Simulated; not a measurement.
# TlCl (model cell, started as layered BN type): phonons and vibrational spectra, part 2 of 2

Aim: the vibrations of TlCl (model cell, started as layered BN type), their spectra, and whether the structure is stable.

DFT PBEsol, scalar-relativistic, plane waves, PAW; PAW set soft_1.

So far. Step 6 (Tight relaxation, k-mesh 9×9×6): The forces vanish by symmetry and the pressure is 0.000 GPa, within the tolerances set. The cell now holds 39.03 Å³/atom. Step 7 (Zone-centre response): Before it was imposed, the acoustic sum rule was missed by 9.4e-5 eV/Å² and the charge sum rule by 0.0053 e. Small misses are needed for a sound result but don't prove that mesh and cutoff are converged. The relaxed cell has a = 5.349, c = 6.300 Å (conventional setting).

The structure was built from a prototype and need not be the compound's stable phase.

### 8. Response at finite wavevector (continued)

The phonon density of states has structure finer than the step of the table below, so its rows give means over 5 cm⁻¹, whole bins alone (the curve runs from -7 to 161 cm⁻¹). Peaks (cm⁻¹: height): 17.0: 0.178, 35.0: 0.237, 53.0: 0.123, 81.0: 0.139, 103.0: 0.113, 147.0: 0.111.

Tetrahedra on a 15×15×10 mesh, mean over bins of 2 cm-1. Interpolated from a 3×3×2 q mesh. Phonon density of states against wavenumber; means over each step:

| wavenumber (cm⁻¹) | phonon density of states (1/cm⁻¹/cell) |
| --- | --- |
| 0 | 0.0113 |
| 5 | 0.0206 |
| 10 | 0.0597 |
| 15 | 0.116 |
| 20 | 0.136 |
| 25 | 0.129 |
| 30 | 0.125 |
| 35 | 0.185 |
| 40 | 0.0543 |
| 45 | 0.0373 |
| 50 | 0.0794 |
| 55 | 0.120 |
| 60 | 0.0950 |
| 65 | 0.0376 |
| 70 | 0.0459 |
| 75 | 0.0942 |
| 80 | 0.130 |
| 85 | 0.109 |
| 90 | 0.0856 |
| 95 | 0.0870 |
| 100 | 0.0926 |
| 105 | 0.105 |
| 110 | 0.0620 |
| 115 | 0.0186 |
| 120 | 0.0284 |
| 125 | 0.0295 |
| 130 | 0.0256 |
| 135 | 0.0387 |
| 140 | 0.0630 |
| 145 | 0.0837 |
| 150 | 0.0662 |
| 155 | 0.0164 |

The partial phonon density of states has structure finer than the step of the table below, so its rows give means over 10 cm⁻¹, whole bins alone (the curve runs from -16.3 to 176 cm⁻¹). Peaks (cm⁻¹: height): Cl 17.6: 0.0284, 81.7: 0.100, 105.9: 0.103, 147.1: 0.0889; Tl 35.7: 0.174, 55.1: 0.114.

Phonopy on the run's constants, 13x13x9 mesh, Gaussian sigma 2.0 cm-1. Interpolated from a 3×3×2 q mesh. Partial phonon density of states against wavenumber; means over each step; values in 1/cm⁻¹/cell:

| wavenumber (cm⁻¹) | Cl | Tl |
| --- | --- | --- |
| -10 | 5.8e-4 | 0.00281 |
| 0 | 0.00211 | 0.00997 |
| 10 | 0.0119 | 0.0503 |
| 20 | 0.0261 | 0.106 |
| 30 | 0.0179 | 0.121 |
| 40 | 0.00397 | 0.0798 |
| 50 | 0.00408 | 0.0753 |
| 60 | 0.00562 | 0.0840 |
| 70 | 0.0389 | 0.0159 |
| 80 | 0.0914 | 0.0236 |
| 90 | 0.0770 | 0.0134 |
| 100 | 0.0832 | 0.00914 |
| 110 | 0.0623 | 0.00238 |
| 120 | 0.0266 | 3.9e-4 |
| 130 | 0.0269 | 3.0e-4 |
| 140 | 0.0582 | 0.00202 |
| 150 | 0.0588 | 0.00319 |
| 160 | 0.00445 | 5.7e-4 |
| 170 | 5.4e-6 | 9.0e-7 |

Symmetry leaves 6 wavevectors to solve. The lowest mode among them, the acoustic zeros apart, lies at q = (0, 0.333, 0) and is real, 3.5 cm⁻¹. Between them the interpolated path dips to 6i cm⁻¹.

### 9. Isotope substitution, element Cl, natural mass 35.45 amu

An isotope changes the mass and not the force constants, so no new electronic calculation is needed; the shifts show which modes move this element.

The same force constants with the mass of Cl changed from 35.450 to 36.966 u (phonopy, no LO-TO term). Both lists are sorted by frequency; levels can cross, so a row need not hold one and the same mode. Modes under 3 cm⁻¹ are left out. Isotope shifts, by row, the first 40 of 45 rows:

| q | rank | natural mass (cm⁻¹) | changed mass (cm⁻¹) |
| --- | --- | --- | --- |
| 0 0 0 | 4 | 21.24 | 21.16 |
| 0 0 0 | 5 | 21.24 | 21.16 |
| 0 0 0 | 6 | 33.07 | 32.82 |
| 0 0 0 | 7 | 59.62 | 58.83 |
| 0 0 0 | 8 | 76.69 | 75.34 |
| 0 0 0 | 9 | 94.76 | 93.13 |
| 0 0 0 | 10 | 94.76 | 93.13 |
| 0 0 0 | 11 | 104.3 | 102.5 |
| 0 0 0 | 12 | 104.3 | 102.5 |
| 0 0 -0.5 | 1 | 16.71 | 16.66 |
| 0 0 -0.5 | 2 | 16.71 | 16.66 |
| 0 0 -0.5 | 3 | 16.71 | 16.66 |
| 0 0 -0.5 | 4 | 16.71 | 16.66 |
| 0 0 -0.5 | 5 | 52.73 | 52.7 |
| 0 0 -0.5 | 6 | 52.73 | 52.7 |
| 0 0 -0.5 | 7 | 101.7 | 99.86 |
| 0 0 -0.5 | 8 | 101.7 | 99.86 |
| 0 0 -0.5 | 9 | 101.7 | 99.86 |
| 0 0 -0.5 | 10 | 101.7 | 99.86 |
| 0 0 -0.5 | 11 | 141.1 | 138.3 |
| 0 0 -0.5 | 12 | 141.1 | 138.3 |
| 0 0.3333 0 | 1 | 3.51 | 3.49 |
| 0 0.3333 0 | 2 | 16.92 | 16.87 |
| 0 0.3333 0 | 3 | 21.72 | 21.6 |
| 0 0.3333 0 | 4 | 30.22 | 30.07 |
| 0 0.3333 0 | 5 | 43.68 | 43.6 |
| 0 0.3333 0 | 6 | 51.37 | 51.35 |
| 0 0.3333 0 | 7 | 65.72 | 64.68 |
| 0 0.3333 0 | 8 | 76.24 | 74.89 |
| 0 0.3333 0 | 9 | 80.79 | 79.55 |
| 0 0.3333 0 | 10 | 90.8 | 89.28 |
| 0 0.3333 0 | 11 | 114.4 | 112.1 |
| 0 0.3333 0 | 12 | 142.7 | 140 |
| 0 0.3333 -0.5 | 1 | 18.23 | 18.15 |
| 0 0.3333 -0.5 | 2 | 18.23 | 18.15 |
| 0 0.3333 -0.5 | 3 | 35.06 | 35.05 |
| 0 0.3333 -0.5 | 4 | 35.06 | 35.05 |
| 0 0.3333 -0.5 | 5 | 57.63 | 57.57 |
| 0 0.3333 -0.5 | 6 | 57.63 | 57.57 |
| 0 0.3333 -0.5 | 7 | 88.05 | 86.59 |

A mode of this element alone would shift by -2.07 %. The highest zone-centre frequency without the field goes from 104.3 to 102.5 cm⁻¹ (-1.8 %). The product of the frequency ratios over all optical modes at Γ is 0.890; the product rule, (m/m′)^(3k/2) (M′/M)^(3/2) with k = 2 such atoms and M the mass of the cell, gives 0.890.

### 10. Another isotope, element Tl, natural mass 204.38 amu

The same for Tl, from 204.38 to 202.97 u.

A mode of this element alone would shift by +0.35 %. The highest zone-centre frequency without the field goes from 104.3 to 104.4 cm⁻¹ (+0.1 %). The product of the frequency ratios over all optical modes at Γ is 1.012; the product rule, (m/m′)^(3k/2) (M′/M)^(3/2) with k = 2 such atoms and M the mass of the cell, gives 1.012.

### 11. Results

* space group after relaxation (within 0.01 Å): P6_3/mmc
* volume per atom: 39.0 Å³
* gap on the k-mesh: 3.16 eV
* highest optical mode at the zone centre (no LO-TO term): 104 cm⁻¹
* top of the zone-centre spectrum with the field: 162 cm⁻¹
* lowest optical zone-centre mode: 21.2 cm⁻¹
* mean high-frequency dielectric constant: 3.54
* mean static dielectric constant: 10.9
* largest Born charge (third of the trace): 1.64 e
* lowest mode on the q mesh (acoustic modes at Γ apart): 3.5 cm⁻¹
* highest frequency on the path or at a solved wavevector: 162 cm⁻¹
* imaginary modes on the 3×3×2 q mesh: none

**Reading.** No mode is imaginary at the 6 irreducible wavevectors solved, but between them the interpolated path dips to 6.4i cm⁻¹, so stability is not settled. Without the field, the optical modes at Γ span 21 to 104 cm⁻¹. The highest mode in this list at Γ, 104.3 cm⁻¹, is mostly motion of Cl (85 % of the kinetic energy). With the macroscopic field of the longitudinal modes the top of the zone-centre spectrum lies at 162 cm⁻¹, against 104 cm⁻¹ without it. Lattice motion raises the mean dielectric constant from 3.544 to 10.91. The strongest infrared line is at 104 cm⁻¹. Averaged over orientations, the strongest Raman line at 532 nm and 300 K is at 95 cm⁻¹. The program warns that the interpolation holds no quadrupole term, so branches close to Γ can be off in this crystal. Spin-orbit coupling is left out, which can matter for the heavy elements here. The PAW files were made for PBE and serve the other functionals too. The starting cell was built on a prototype and not taken from a measurement, so the phase need not exist. These are harmonic frequencies at zero temperature: anharmonic shifts, linewidths and thermal expansion are left out.

Measured cost: 4.5 min on 4 threads of Arm Neoverse V2, shared host (DFPT phonons, PBEsol, TlCl, 4 atoms, k-mesh 9×9×6, cutoff 420 eV, q-mesh 3×3×2).

[Hosts, paths, dates, database ids (printed as entryN), source tags and the programs' standing remarks are cut or masked in the printed files.]
